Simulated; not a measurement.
## CoSi2/CaF2/CoSi2: conductance against the thickness of the layer

How fast does the current through CoSi2/CaF2/CoSi2 fall with each added layer? Both electrodes are CoSi2 fluorite(111); the barrier is CaF2 fluorite(111) (whole trilayers). In the first transport cell, after relaxation, the nearest pair of electrode and barrier is Si–F at 3.02 Å, along the normal, too long for a bond, at the lower face and Si–F at 3.02 Å, along the normal, too long for a bond, at the upper one. A gap without bonds adds to the barrier. All share a net of side 3.79 Å, which strains the lower electrode by +0.0 % and the barrier by -2.7 %, against typed lattice constants near PBE's. The first steps treat the bulk electrodes alone.

Calculated with an electronic-structure code; PBE DFT, plane waves, PAW files, in the first sound run; inputs show where later runs differ.

## (1) Starting point

The structure is cubic, space group Fm-3m (No. 225). Conventional cell: a = 5.360 Å, b = 5.360 Å, c = 5.360 Å, α = 90.00°, β = 90.00°, γ = 90.00°. Si has 4 Co at 2.32 Å nearest. Nearest to Co lie 8 Si at 2.32 Å. Farther neighbours are not listed.

Coordinates:

```cif
data_structure
_symmetry_space_group_name_H-M 'P 1'
_symmetry_Int_Tables_number 1
_cell_length_a 3.7900
_cell_length_b 3.7900
_cell_length_c 9.2840
_cell_angle_alpha 90.000
_cell_angle_beta 90.000
_cell_angle_gamma 120.000
_cell_volume 115.49
loop_
_atom_site_label
_atom_site_type_symbol
_atom_site_fract_x
_atom_site_fract_y
_atom_site_fract_z
_atom_site_occupancy
Si1 Si 0.00000 0.00000 0.00000 1
Co2 Co 0.33333 0.66667 0.08333 1
Si3 Si 0.66667 0.33333 0.16667 1
Si4 Si 0.33333 0.66667 0.33333 1
Co5 Co 0.66667 0.33333 0.41667 1
Si6 Si 0.00000 0.00000 0.50000 1
Si7 Si 0.66667 0.33333 0.66667 1
Co8 Co 0.00000 0.00000 0.75000 1
Si9 Si 0.33333 0.66667 0.83333 1
```

## (2) The strained electrode

The electrode is held to the junction's net and relaxed along the normal; its spacing is used for the ideal lead layers.

input.yaml

```yaml
crystal:
  lattice:
    - [3.79, 0.0, 0.0]
    - [-1.895, 3.2822362803, 0.0]
    - [0.0, 0.0, 9.283950671]
  atoms:
    - { symbol: Si, position: [0.0, 0.0, 0.0] }
    - { symbol: Co, position: [0.3333333333, 0.6666666667, 0.0833333333] }
    - { symbol: Si, position: [0.6666666667, 0.3333333333, 0.1666666667] }
    - { symbol: Si, position: [0.3333333333, 0.6666666667, 0.3333333333] }
    - { symbol: Co, position: [0.6666666667, 0.3333333333, 0.4166666667] }
    - { symbol: Si, position: [0.0, 0.0, 0.5] }
    - { symbol: Si, position: [0.6666666667, 0.3333333333, 0.6666666667] }
    - { symbol: Co, position: [0.0, 0.0, 0.75] }
    - { symbol: Si, position: [0.3333333333, 0.6666666667, 0.8333333333] }
kpoints:
  mp_grid: { grid: [12, 12, 3] }
scf:
  occupations: { method: fermi_dirac, width: 0.1 }
  max_iter: 150
hamiltonian:
  xc: pbe
relax:
  f_tol: 0.01
  max_steps: 40
  cell: { fix: [a, b, angles] }
```

Launch:

```
> dft run input.yaml --threads 8 --pin off --max-ram 24576MiB --backend cpu --events-out ev --progress --plain --runs-dir out
```

Numbers of over 12 decimals in the logs are rounded to 6 here.

Output:

```text
Engine: dft, aarch64-unknown-linux-gnu
Pseudopotentials: kind: paw
Pseudopotential: Si, paw, valence charge 4, recommended cutoff 420 eV (normal), Si.paw
Pseudopotential: Co, paw, valence charge 17, recommended cutoff 420 eV (normal), Co.paw
Functional definition: PBE
  parameter kappa = 0.804
  parameter beta = 0.066725
  exchange = pbe_x(kappa = kappa, mu = beta*pi^2/3)
  correlation = pbe_c(beta = beta)
Crystal: 9 atoms, lattice volume = 115.489 Å³
Basis set: ecut = 420 eV, 2263 PW (Γ), exchange–correlation on 54×54×128 points (8 copies of the dense FFT grid, shifted against one another)
Bands: 47, of which v1, the nominal top of the filled ones, is band 38 counted from 1 (37 counted from 0)
Symmetry: 36 space group operations
Space group: R-3m (ITA 166), of the structure as read, at distance tolerance 4.9e-5 Å
k-points: 50 of 432
Non-local potential: Si, projectors of the file, l = 0: 2, l = 1: 2, l = 2: 2
Non-local potential: Co, projectors of the file, l = 0: 3, l = 1: 2, l = 2: 3, l = 3: 1
PAW form: soft (Blöchl's): semilocal exchange-correlation on the pseudo side does not see the compensation charge
PAW one-centre angular grid: Si, 110 points (default); XC on 64 Gauss nodes
PAW one-centre angular grid: Co, 590 points (default); XC on 64 Gauss nodes
Initial density: superposition of atomic densities (neutral atoms: chi_scale 0, normalization atom), corrected by the library's trained network
Initial wavefunctions: pseudopotential atomic-orbital guess
Functional: x = pbe(κ = 0.804, μ = 0.219515), c = pbe(β = 0.066725)
SCF iter   1: F=—  HF=-19197.599378 eV  |F-HF|=—  |Δ(HF+E_count)|=         —  Δρ=5.15e-3  dr2=3.22e-2  ethr=1.77e-3  ⟨swp⟩=7.3  Hψ=9894  notcnv=0  defer=4
preconditioner: auto → Kerker (q_TF=auto, 2.539 Å⁻¹)  [metal: Δε(μ)=0.034 eV  Ē_g=7.159 eV  σ=0.100 eV  W_gap=0.08  n_scr=36 (ndim 8)  ℏωp=24.7 eV  f_vac=0.003  D(μ)=2.88/eV (n_scr^D=24)]
SCF iter   2: F=—  HF=-19197.598571 eV  |F-HF|=—  |Δ(HF+E_count)|=   8.07e-4  Δρ=3.69e-3  dr2=1.83e-2  ethr=4.30e-5  ⟨swp⟩=1.9  Hψ=3301  notcnv=0  defer=8
SCF iter   3: F=—  HF=-19197.599636 eV  |F-HF|=—  |Δ(HF+E_count)|=   1.06e-3  Δρ=4.97e-3  dr2=1.87e-2  ethr=2.44e-5  ⟨swp⟩=2.0  Hψ=3287  notcnv=0  defer=10
SCF iter   4: F=—  HF=-19197.598286 eV  |F-HF|=—  |Δ(HF+E_count)|=   1.35e-3  Δρ=2.17e-3  dr2=3.88e-3  ethr=2.44e-5  ⟨swp⟩=1.0  Hψ=2295  notcnv=0  defer=10
SCF iter   5: F=—  HF=-19197.598067 eV  |F-HF|=—  |Δ(HF+E_count)|=   2.19e-4  Δρ=9.77e-4  dr2=7.74e-4  ethr=5.17e-6  ⟨swp⟩=1.0  Hψ=2295  notcnv=0  defer=10
SCF iter   6: F=—  HF=-19197.598014 eV  |F-HF|=—  |Δ(HF+E_count)|=   5.30e-5  Δρ=1.71e-4  dr2=2.52e-5  ethr=1.03e-6  ⟨swp⟩=1.9  Hψ=2644  notcnv=0  defer=10
SCF iter   7: F=—  HF=-19197.597964 eV  |F-HF|=—  |Δ(HF+E_count)|=   5.07e-5  Δρ=5.14e-5  dr2=2.42e-6  ethr=3.35e-8  ⟨swp⟩=2.1  Hψ=3271  notcnv=0  defer=10
SCF iter   8: F=-19197.597964 eV  HF=-19197.597964 eV  |F-HF|=5.94e-8  |Δ(HF+E_count)|=   5.12e-8  Δρ=9.20e-6  dr2=6.66e-8  ethr=1.33e-10  ⟨swp⟩=3.4  Hψ=9916  notcnv=0
SCF 1 converged in 8 iterations: F = -19197.597964 eV  dr2 = 6.66e-8
  greatest PAW one-centre occupation: 1.000 electrons in one spin orbital (limit 2), on the Co atom at site 7 (counted from 0), in its partial waves of l = 0
relax step   1: F+E_penalty+E_count = -19197.59796372 eV  Δ(F+E_penalty+E_count) = +0.000e0 eV  max|allowed force component| = 1.347e-2 eV/Å  Δτ_max = 0.0000 Å  P = +0.036 GPa  Ω = 115.489 Å³  fix = [a, b, alpha, beta, gamma]  reactions: a +0.157, b +0.157 GPa  (8 SCF iters, dr2 threshold 1.00e-7 eV, accepted)
Crystal: 9 atoms, lattice volume = 115.427 Å³
Initial density: handed on by an earlier stage of this run
Initial wavefunctions: those handed on with the density
iter 1 solved again at ethr=5.57e-9 eV; its pass at ethr=3.10e-3 eV (dr2=4.18e-6 eV) is discarded
SCF iter   1: F=—  HF=-19197.598145 eV  |F-HF|=—  |Δ(HF+E_count)|=         —  Δρ=9.09e-5  dr2=4.54e-6  ethr=5.57e-9  ⟨swp⟩=3.4  Hψ=11547  notcnv=0
preconditioner: auto → Kerker (q_TF=auto, 2.539 Å⁻¹)  [metal: Δε(μ)=0.028 eV  Ē_g=7.172 eV  σ=0.100 eV  W_gap=0.07  n_scr=36 (ndim 8)  ℏωp=24.7 eV  f_vac=0.000  D(μ)=2.85/eV (n_scr^D=24)]
SCF iter   2: F=—  HF=-19197.598101 eV  |F-HF|=—  |Δ(HF+E_count)|=   4.45e-5  Δρ=4.98e-5  dr2=1.94e-6  ethr=5.57e-9  ⟨swp⟩=1.0  Hψ=2353  notcnv=0
SCF iter   3: F=—  HF=-19197.598100 eV  |F-HF|=—  |Δ(HF+E_count)|=   1.56e-7  Δρ=1.17e-5  dr2=2.02e-7  ethr=2.58e-9  ⟨swp⟩=1.2  Hψ=2604  notcnv=0
iter 4 did not close the SCF: its close was put off for the readings that it lacked (scf_convergence_deferred on its scf_iter line)
SCF iter   4: F=-19197.598100 eV  HF=-19197.598100 eV  |F-HF|=1.69e-8  |Δ(HF+E_count)|=   5.16e-9  Δρ=5.12e-6  dr2=3.76e-8  ethr=2.70e-10  ⟨swp⟩=2.3  Hψ=3502  notcnv=0
iter 5 did not close the SCF: its close was put off for the readings that it lacked (scf_convergence_deferred on its scf_iter line)
SCF iter   5: F=-19197.598100 eV  HF=-19197.598100 eV  |F-HF|=2.36e-9  |Δ(HF+E_count)|=   7.25e-9  Δρ=3.13e-6  dr2=9.48e-9  ethr=5.02e-11  ⟨swp⟩=2.0  Hψ=3340  notcnv=0
SCF iter   6: F=-19197.598100 eV  HF=-19197.598100 eV  |F-HF|=1.16e-10  |Δ(HF+E_count)|=   1.96e-9  Δρ=8.88e-7  dr2=6.34e-10  ethr=1.26e-11  ⟨swp⟩=2.0  Hψ=6814  notcnv=0
SCF 2 converged in 6 iterations: F = -19197.598100 eV  dr2 = 6.34e-10
relax step   2: F+E_penalty+E_count = -19197.59810049 eV  Δ(F+E_penalty+E_count) = -1.368e-4 eV  max|allowed force component| = 9.292e-3 eV/Å  Δτ_max = 0.0008 Å  P = +0.133 GPa  Ω = 115.427 Å³  energy of the carried Pulay correction = +2.742e-5 eV  fix = [a, b, alpha, beta, gamma]  reactions: a +0.232, b +0.232 GPa  (6 SCF iters, dr2 threshold 1.07e-7 eV, accepted)
Crystal: 9 atoms, lattice volume = 115.377 Å³
iter 1 solved again at ethr=8.70e-9 eV; its pass at ethr=3.10e-3 eV (dr2=6.53e-6 eV) is discarded
SCF iter   1: F=—  HF=-19197.598209 eV  |F-HF|=—  |Δ(HF+E_count)|=         —  Δρ=9.63e-5  dr2=6.53e-6  ethr=8.70e-9  ⟨swp⟩=2.7  Hψ=10422  notcnv=0
preconditioner: auto → Kerker (q_TF=auto, 2.539 Å⁻¹)  [metal: Δε(μ)=0.030 eV  Ē_g=7.175 eV  σ=0.100 eV  W_gap=0.07  n_scr=36 (ndim 8)  ℏωp=24.7 eV  f_vac=0.000  D(μ)=2.85/eV (n_scr^D=24)]
SCF iter   2: F=—  HF=-19197.598164 eV  |F-HF|=—  |Δ(HF+E_count)|=   4.49e-5  Δρ=5.52e-5  dr2=2.76e-6  ethr=8.70e-9  ⟨swp⟩=1.0  Hψ=2350  notcnv=0
SCF iter   3: F=—  HF=-19197.598164 eV  |F-HF|=—  |Δ(HF+E_count)|=   3.83e-7  Δρ=1.20e-5  dr2=1.52e-7  ethr=3.68e-9  ⟨swp⟩=2.3  Hψ=3395  notcnv=0
SCF iter   4: F=—  HF=-19197.598164 eV  |F-HF|=—  |Δ(HF+E_count)|=   1.18e-8  Δρ=4.20e-6  dr2=2.95e-8  ethr=2.02e-10  ⟨swp⟩=2.2  Hψ=3573  notcnv=0
iter 5 did not close the SCF: its close was put off for the readings that it lacked (scf_convergence_deferred on its scf_iter line)
SCF iter   5: F=-19197.598164 eV  HF=-19197.598164 eV  |F-HF|=5.71e-10  |Δ(HF+E_count)|=   7.16e-9  Δρ=2.64e-6  dr2=7.15e-9  ethr=3.94e-11  ⟨swp⟩=2.0  Hψ=3266  notcnv=0
SCF iter   6: F=-19197.598164 eV  HF=-19197.598164 eV  |F-HF|=5.46e-11  |Δ(HF+E_count)|=   1.92e-9  Δρ=7.39e-7  dr2=6.04e-10  ethr=9.53e-12  ⟨swp⟩=2.6  Hψ=7738  notcnv=0
SCF 3 converged in 6 iterations: F = -19197.598164 eV  dr2 = 6.04e-10
relax step   3: F+E_penalty+E_count = -19197.59816392 eV  Δ(F+E_penalty+E_count) = -6.342e-5 eV  max|allowed force component| = 1.408e-3 eV/Å  Δτ_max = 0.0011 Å  P = +0.211 GPa  Ω = 115.377 Å³  energy of the carried Pulay correction = +4.952e-5 eV  fix = [a, b, alpha, beta, gamma]  reactions: a +0.308, b +0.308 GPa  (6 SCF iters, dr2 threshold 1.05e-8 eV, accepted)
Initial wavefunctions: pseudopotential atomic-orbital guess (no wavefunctions were taken with the density)
iter 1 solved again at ethr=4.36e-6 eV; its pass at ethr=3.10e-3 eV (dr2=3.27e-3 eV) is discarded
SCF iter   1: F=—  HF=-19197.598166 eV  |F-HF|=—  |Δ(HF+E_count)|=         —  Δρ=4.44e-6  dr2=4.08e-9  ethr=4.36e-6  ⟨swp⟩=2.9  Hψ=14695  notcnv=0
eigensolver tolerance schedule: the retry pair's looser diagonalisation over-reported the residual by 800538.06 of it (diagonalisation noise at an unbounded share of the residual, at the tolerance the schedule requests for it); recorded, not acted on — ethr = c·dr2/N_el stays at c = 1.0e-1
preconditioner: auto → Kerker (q_TF=auto, 2.539 Å⁻¹)  [metal: Δε(μ)=0.029 eV  Ē_g=7.175 eV  σ=0.100 eV  W_gap=0.07  n_scr=36 (ndim 8)  ℏωp=24.7 eV  f_vac=0.000  D(μ)=2.85/eV (n_scr^D=24)]
SCF iter   2: F=—  HF=-19197.598124 eV  |F-HF|=—  |Δ(HF+E_count)|=   4.12e-5  Δρ=1.78e-6  dr2=1.71e-9  ethr=5.44e-12  ⟨swp⟩=4.0  Hψ=7009  notcnv=0
SCF iter   3: F=—  HF=-19197.598124 eV  |F-HF|=—  |Δ(HF+E_count)|=  5.82e-11  Δρ=8.19e-7  dr2=6.46e-10  ethr=2.28e-12  ⟨swp⟩=1.9  Hψ=4105  notcnv=0
SCF iter   4: F=—  HF=-19197.598124 eV  |F-HF|=—  |Δ(HF+E_count)|=  6.18e-11  Δρ=4.56e-7  dr2=1.51e-10  ethr=1.00e-12  ⟨swp⟩=2.1  Hψ=3201  notcnv=0
iter 5 did not close the SCF: its close was put off for the readings that it lacked (scf_convergence_deferred on its scf_iter line)
SCF iter   5: F=-19197.598124 eV  HF=-19197.598124 eV  |F-HF|=1.09e-11  |Δ(HF+E_count)|=  1.09e-11  Δρ=1.60e-7  dr2=3.49e-11  ethr=1.00e-12  ⟨swp⟩=1.0  Hψ=2350  notcnv=0
iter 6 did not close the SCF: its close was put off for the readings that it lacked (scf_convergence_deferred on its scf_iter line)
SCF iter   6: F=-19197.598124 eV  HF=-19197.598124 eV  |F-HF|=7.28e-12  |Δ(HF+E_count)|=  1.46e-11  Δρ=1.04e-7  dr2=8.80e-12  ethr=1.00e-12  ⟨swp⟩=1.0  Hψ=2350  notcnv=0
iter 7 did not close the SCF: its close was put off for the readings that it lacked (scf_convergence_deferred on its scf_iter line)
SCF iter   7: F=-19197.598124 eV  HF=-19197.598124 eV  |F-HF|=7.28e-12  |Δ(HF+E_count)|=    0.00e0  Δρ=3.72e-8  dr2=1.24e-12  ethr=1.00e-12  ⟨swp⟩=1.0  Hψ=2350  notcnv=0
iter 8 did not close the SCF: its close was put off for the readings that it lacked (scf_convergence_deferred on its scf_iter line)
SCF iter   8: F=-19197.598124 eV  HF=-19197.598124 eV  |F-HF|=0.00e0  |Δ(HF+E_count)|=    0.00e0  Δρ=1.35e-8  dr2=1.50e-13  ethr=1.00e-12  ⟨swp⟩=1.0  Hψ=2350  notcnv=0
SCF iter   9: F=-19197.598124 eV  HF=-19197.598124 eV  |F-HF|=0.00e0  |Δ(HF+E_count)|=  7.28e-12  Δρ=3.90e-9  dr2=1.12e-14  ethr=1.00e-12  ⟨swp⟩=1.0  Hψ=4903  notcnv=0
SCF 4 converged in 9 iterations: F = -19197.598124 eV  dr2 = 1.12e-14
relax step   4: F+E_penalty+E_count = -19197.59812448 eV  Δ(F+E_penalty+E_count) = +3.944e-5 eV  max|allowed force component| = 1.412e-3 eV/Å  Δτ_max = 0.0000 Å  P = +0.211 GPa  Ω = 115.377 Å³  fix = [a, b, alpha, beta, gamma]  reactions: a +0.308, b +0.308 GPa  stress off target by 1.65e-2 GPa on what of the cell is left free  SCF on the basis re-selected at this cell (its energy is not comparable with the rows above)  (9 SCF iters)
basis re-selected at this cell: Δ(F+E_penalty+E_count) = +3.944e-5 eV, ΔP = -0.001 GPa vs the last step (what re-selecting the basis moved, of the pressure what is left beyond the Pulay correction that the steps carried, after the strain that the cell walked since its last selection, with what the two solves' SCF thresholds leave and, on support functions, any second-order correction that the steps lacked; it is no m [...]
SCF converged after 9 iterations
Free energy (F): -19197.598124 eV
Harris-Foulkes:  -19197.598124 eV  (|F-HF|=0.00e0)
Internal energy: -19197.500720 eV  (E = F + TS)
E sigma→0 (E₀):  -19197.549422 eV
Entropy (-TS):   -0.097404 eV (-10.823 meV/atom)
Fermi energy:    12.858933 eV
--- Per-component energies (eV) ---
  E_band       = -853.648269
  E_kinetic    = 1642.316529
  E_local      = -12292.665996  (includes V_loc(G=0)·N_el)
  E_nonlocal   = 1503.684763
  E_hartree    = 5348.254327
  E_xc         = -822.203583
  E_vxc        = -915.638006  (∫ρ·V_xc dr)
  E_paw        = -7624.287515  (= ΣΔE_a)
  E_vpaw       = -1487.854681  (= ΣTr[D̂ρ^β])
  E_aug_tail   = 0.000468  (compensation charges beyond the density's cutoff)
  E_ewald      = -6952.599715
  E_smearing   = -0.097404  (= −TS)
  E_closure    = 0.000000  (closes the sum)
  Σ components = -19197.598124   (vs F -19197.598124, Δ=0.00e0)
--- Forces (eV/Å), atoms counted from 1 ---
  atom   1  Si    -0.00000000    -0.00000000     0.00141225
  atom   2  Co    -0.00000000     0.00000000     0.00000000
  atom   3  Si     0.00000000     0.00000000    -0.00141225
  atom   4  Si     0.00000000    -0.00000000     0.00141225
  atom   5  Co     0.00000000     0.00000000     0.00000000
  atom   6  Si     0.00000000     0.00000000    -0.00141225
  atom   7  Si     0.00000000     0.00000000     0.00141225
  atom   8  Co     0.00000000     0.00000000     0.00000000
  atom   9  Si    -0.00000000     0.00000000    -0.00141225
  max |Σ_I F_I| component: 4.32e-17 eV/Å
--- Stress (GPa, compression-positive) ---
        0.307722       0.000000       0.000000
        0.000000       0.307722       0.000000
        0.000000      -0.000000       0.016479
  P = ⅓ Tr σ = 0.2106 GPa (2.106 kbar)
--- Relaxed structure (3 steps of the walk, 3 accepted, 1 SCFs on fresh bases) ---
  F+E_penalty+E_count = -19197.59812448 eV   max|allowed force component| = 1.412e-3 eV/Å   (the final SCF, on the basis selected at the relaxed cell)
  cell:  # Å, volume = 115.3769 Å³
    - [3.790000, 0, 0]
    - [-1.895000, 3.282236, 0]
    - [0, 0, 9.274914]
  atoms:
    - { symbol: Si, position: [0, 0, 0.000203459] }
    - { symbol: Co, position: [0.333333, 0.666667, 0.083333] }
    - { symbol: Si, position: [0.666667, 0.333333, 0.166463] }
    - { symbol: Si, position: [0.333333, 0.666667, 0.333537] }
    - { symbol: Co, position: [0.666667, 0.333333, 0.416667] }
    - { symbol: Si, position: [0, 0, 0.499797] }
    - { symbol: Si, position: [0.666667, 0.333333, 0.666870] }
    - { symbol: Co, position: [0, 0, 0.750000] }
    - { symbol: Si, position: [0.333333, 0.666667, 0.833130] }
```

Elapsed: 11 s, on 8 threads of Arm Neoverse V1, shared host; peak memory 0.71 GiB.

This run has no spin polarisation, although Co can carry a moment.

Little changed from the start: no atom moved by 0.005 Å and no cell edge by 0.1 %.

Numbers from this step:

| Item | Value |
| --- | --- |
| free energy | -19197.5981 eV |
| Fermi energy | 12.86 eV |
| pressure | 0.2106 GPa |

(Continued in part 2 of 6.)

[Logs are printed without paths, hosts, clocks, repeated set-up lines and the standing remarks that a program may print on its own settings, such as how far it seeks lower states.]

[Hosts, paths, dates, database ids (printed as entryN), source tags and the programs' standing remarks are cut or masked in the printed files.]
